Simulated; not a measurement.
# MoS2 monolayer (1T): phonon inputs changed, part 2 of 2

Aim: a phonon run on MoS2 monolayer (1T) at the usual settings, then tests of other inputs against it.

DFT PBEsol, scalar-relativistic, plane waves, PAW; PAW set soft_1.

So far. Step 2 (Zone-centre response): Before it was imposed, the acoustic sum rule was missed by 1.2e-5 eV/Å². Small misses are needed for a sound result but don't prove that mesh and cutoff are converged. The lowest optical mode is real, 240 cm⁻¹.

## (3) The dispersion (continued)

Frequencies (cm⁻¹) solved at each irreducible wavevector; negative means imaginary. Frequencies by wavevector, by row:

```csv
q in reciprocal lattice units,star,mode 1,mode 2,mode 3,mode 4,mode 5,mode 6,mode 7,mode 8,mode 9
0 0 0,1,0,0,0,240.2,240.2,265.6,265.6,364.1,402
0 0.1667 0,6,43.5,82.8,111.7,245.4,278.6,283.3,301.8,365.1,397
0 0.3333 0,6,53.1,118,121.4,264.7,288.2,312.6,323.6,353.9,378.4
0 -0.5 0,3,-288.9,67.7,153.4,272.7,285.9,318.1,328.9,343.7,371.1
0.1667 0.1667 0,6,95.2,119.2,127.5,250.1,277.9,307.6,317.6,362.4,367.3
0.1667 0.3333 0,12,-203.1,86,142.5,270.2,294.1,319.8,334.2,339.7,359.4
0.3333 0.3333 0,2,-162.5,-162.5,146.6,298.7,298.7,320.2,327.9,336.8,336.8
```

Symmetry leaves 7 wavevectors to solve. The lowest mode among them, the acoustic zeros apart, lies at q = (0, -0.5, 0) and is imaginary, 288.9i cm⁻¹, so the energy falls along it.

## (4) Test: Anderson mixing at beta 1.5

The change under test: Anderson mixing at beta 1.5. Strong mixing can keep the SCF from settling. Against the base run the input also has no q mesh and a cap on SCF iterations.

This step: DFT PBEsol, scalar-relativistic, plane waves, PAW.

The input, input.yaml:

```yaml
crystal:
  lattice:
    - [3.1127453568, 0.0, 0.0]
    - [-1.5563726784, 2.6957165545, 0.0]
    - [0.0, 0.0, 29.504]
  atoms:
    - { symbol: Mo, position: [0.0, 0.0, 0.3389370933] }
    - { symbol: S, position: [0.3333333333, 0.6666666667, 0.3933579843] }
    - { symbol: S, position: [0.6666666667, 0.3333333333, 0.2845162023] }
  periodic: [true, true, false]
kpoints:
  mp_grid: { grid: [18, 18, 1] }
hamiltonian:
  xc: pbesol
  pseudopotentials: { kind: paw, paw: { folder: soft_1 }, xc_functional: pbe }
scf:
  occupations: { method: methfessel_paxton, width: 0.2 }
  max_iter: 90
  mixing: { algorithm: anderson, beta: 1.5, ndim: 1, preconditioner: none }
output:
  eigenvalues: true
phonons:
  method: dfpt
```

Run with:

```
> dft run input.yaml --threads 4 --pin off --max-ram 16384MiB --backend cpu --events-out ev --progress --plain --runs-dir out
```

Numbers of over 12 decimals in the logs are rounded to 6 here.

The program printed:

```text
Error: invalid value for `scf.mixing.beta`: must be finite and in (0, 1]; got 1.5
```

Wall time 0.03 s (4 threads of Arm Neoverse V1, shared host); peak memory 0.033 GiB.

The input was rejected at the start.

The program's message: “Error: invalid value for `scf.mixing.beta`: must be finite and in (0, 1]; got 1.5”

The fault put into the input: mixing far too strong.

## (5) Test: response accuracy low

The change under test: response accuracy low. The key sets when the response loops end. Against the base run the input also has a 2×2×1 q mesh.

This step: DFT PBEsol, scalar-relativistic, plane waves, PAW; PAW set soft_1.

input.yaml, the sections that differ from step 4:

```yaml
scf:
  occupations: { method: methfessel_paxton, width: 0.2 }
phonons:
  method: dfpt
  qmesh: [2, 2, 1]
  temperatures: { t_max: 1000, t_step: 50 }
  qpath:
    path:
      - [0.0, 0.0, 0.0]
      - [0.5, 0.0, 0.0]
      - [0.33333333, 0.33333333, 0.0]
      - [0.0, 0.0, 0.0]
    npoints: 10
  response_accuracy: low
# crystal, kpoints, hamiltonian, output: as in step 4
```

The program printed:

```text
[...]
Crystal: 3 atoms, lattice volume = 247.570 Å³
Basis set: ecut = 420 eV, 4803 PW (Γ), exchange–correlation on 48×48×400 points (8 copies of the dense FFT grid, shifted against one another)
Bands: 17, of which v1, the nominal top of the filled ones, is band 13 counted from 1 (12 counted from 0)
Symmetry: 12 space group operations
k-points: 37 of 324 (irreducible under 6 space group operations, time reversal used)
[...]
SCF iter   1: F=—  HF=-6670.801605 eV  |F-HF|=—  |Δ(HF+E_count)|=         —  Δρ=4.09e-2  dr2=6.62e0  ethr=3.10e-3  ⟨swp⟩=16.1  Hψ=6850  notcnv=0
[...]
SCF iter  11: F=-6669.322617 eV  HF=-6669.322617 eV  |F-HF|=7.28e-12  |Δ(HF+E_count)|=  5.28e-10  S|Δr|=    0.00e0  Δρ=9.45e-9  dr2=1.34e-13  ethr=1.00e-12  ⟨swp⟩=15.3  Hψ=5720  notcnv=0
SCF 1 converged in 11 iterations: F = -6669.322617 eV  dr2 = 1.34e-13
[...]
SCF converged after 11 iterations
[...]
Free energy (F): -6669.322617 eV
[...]
Internal energy: -6669.324386 eV  (E = F + TS)
E sigma→0 (E₀):  -6669.323059 eV
Entropy (-TS):   0.001769 eV (0.590 meV/atom)
Fermi energy:    -5.080398 eV
[...]
--- Band table (eV; the first three rows and the last of 37) ---
  k-point 0: bands = [... 9 lower, -8.2918, -6.3280, -5.9775, -5.9775, -5.0777, -5.0777, -1.7856, -1.7856]
  k-point 1: bands = [... 9 lower, -8.0356, -6.4138, -6.1843, -6.1731, -5.0125, -4.8957, -1.9778, -1.8162]
  k-point 2: bands = [... 9 lower, -7.7662, -6.9915, -6.5170, -6.2739, -4.9107, -4.5916, -2.3811, -1.8785]
  k-point 36: bands = [... 9 lower, -9.0611, -9.0611, -9.0369, -4.6910, -4.6910, -4.0407, -1.7791, -1.7791]
[...]
ASR residual: 1.875e-4 → 0.000e0 eV/Å²; symmetrization residual: 9.308e-5 eV/Å²
[...]
ASR residual per site (eV/Å²): 1.88e-4 8.11e-5 9.57e-5
  Γ frequencies (cm⁻¹): 0.00 0.00 0.00 240.20 240.20 265.57 265.57 364.11 401.99
--- Phonons (arbitrary-q DFPT): 2 irreducible q on the 2×2×1 mesh ---
[...]
interpolated dispersion: 31 rows × 9 modes
[...]
```

Run time: 2.5 min. Hardware: 4 threads; peak memory 1.3 GiB.

Numbers from this step:

```
sum-rule residual before enforcement                    : 1.88e-4 eV/Å²
highest frequency on the path or at a solved wavevector : 402 cm⁻¹
```

Frequencies (cm⁻¹) solved at each irreducible wavevector; negative means imaginary. Frequencies by wavevector, by row:

```csv
q in reciprocal lattice units,star,mode 1,mode 2,mode 3,mode 4,mode 5,mode 6,mode 7,mode 8,mode 9
0 0 0,1,0,0,0,240.2,240.2,265.6,265.6,364.1,402
0 -0.5 0,3,-288.9,67.7,153.4,272.7,285.9,318.1,328.9,343.7,371.1
```

Patterns of degenerate modes are one choice out of their space. Modes at Γ, with each element's share of the kinetic energy:

```csv
mode,frequency (cm⁻¹),symmetry,Mo %,S %
1,0.0,acoustic,60,40
2,0.0,acoustic,60,40
3,0.0,acoustic,60,40
4,240.2,Eu,40,60
5,240.2,Eu,40,60
6,265.6,Eg,0,100
7,265.6,Eg,0,100
8,364.1,A1g,0,100
9,402.0,A2u,40,60
```

With response accuracy low the modes at Γ move by less than 0.1 cm⁻¹.

## (6) Summary of results

```yaml
highest_optical_mode_at_the_zone_centre_no_lo_to_term_base: 402 cm⁻¹
lowest_optical_zone_centre_mode_base: 240 cm⁻¹
highest_optical_mode_at_the_zone_centre_no_lo_to_term_response_accuracy_low: 402 cm⁻¹
lowest_optical_zone_centre_mode_response_accuracy_low: 240 cm⁻¹
```

What this shows: With Anderson mixing at beta 1.5 the run was refused at the start: mixing far too strong. With response accuracy low the modes at Γ move by less than 0.1 cm⁻¹. The base run itself has imaginary modes: it ran to its end, but the structure is not a minimum. With no gap, or one that is small against the smearing, the frequencies hang on the k mesh and the smearing, most of all near Kohn anomalies. In a sheet or slab the interpolated bending branch near Γ is rough, since the rotational sum rule isn't imposed. A semilocal functional can close a gap that the real compound would have, so the metallic treatment may be an artefact of the level. The PAW files were made for PBE and serve the other functionals too. The starting cell was built on a prototype and not taken from a measurement. These are harmonic frequencies at zero temperature: anharmonic shifts, linewidths and thermal expansion are left out.

[Logs are printed without paths, hosts, clocks, repeated set-up lines and the standing remarks that a program may print on its own settings, such as how far it seeks lower states.]

[Hosts, paths, dates, database ids (printed as entryN), source tags and the programs' standing remarks are cut or masked in the printed files.]
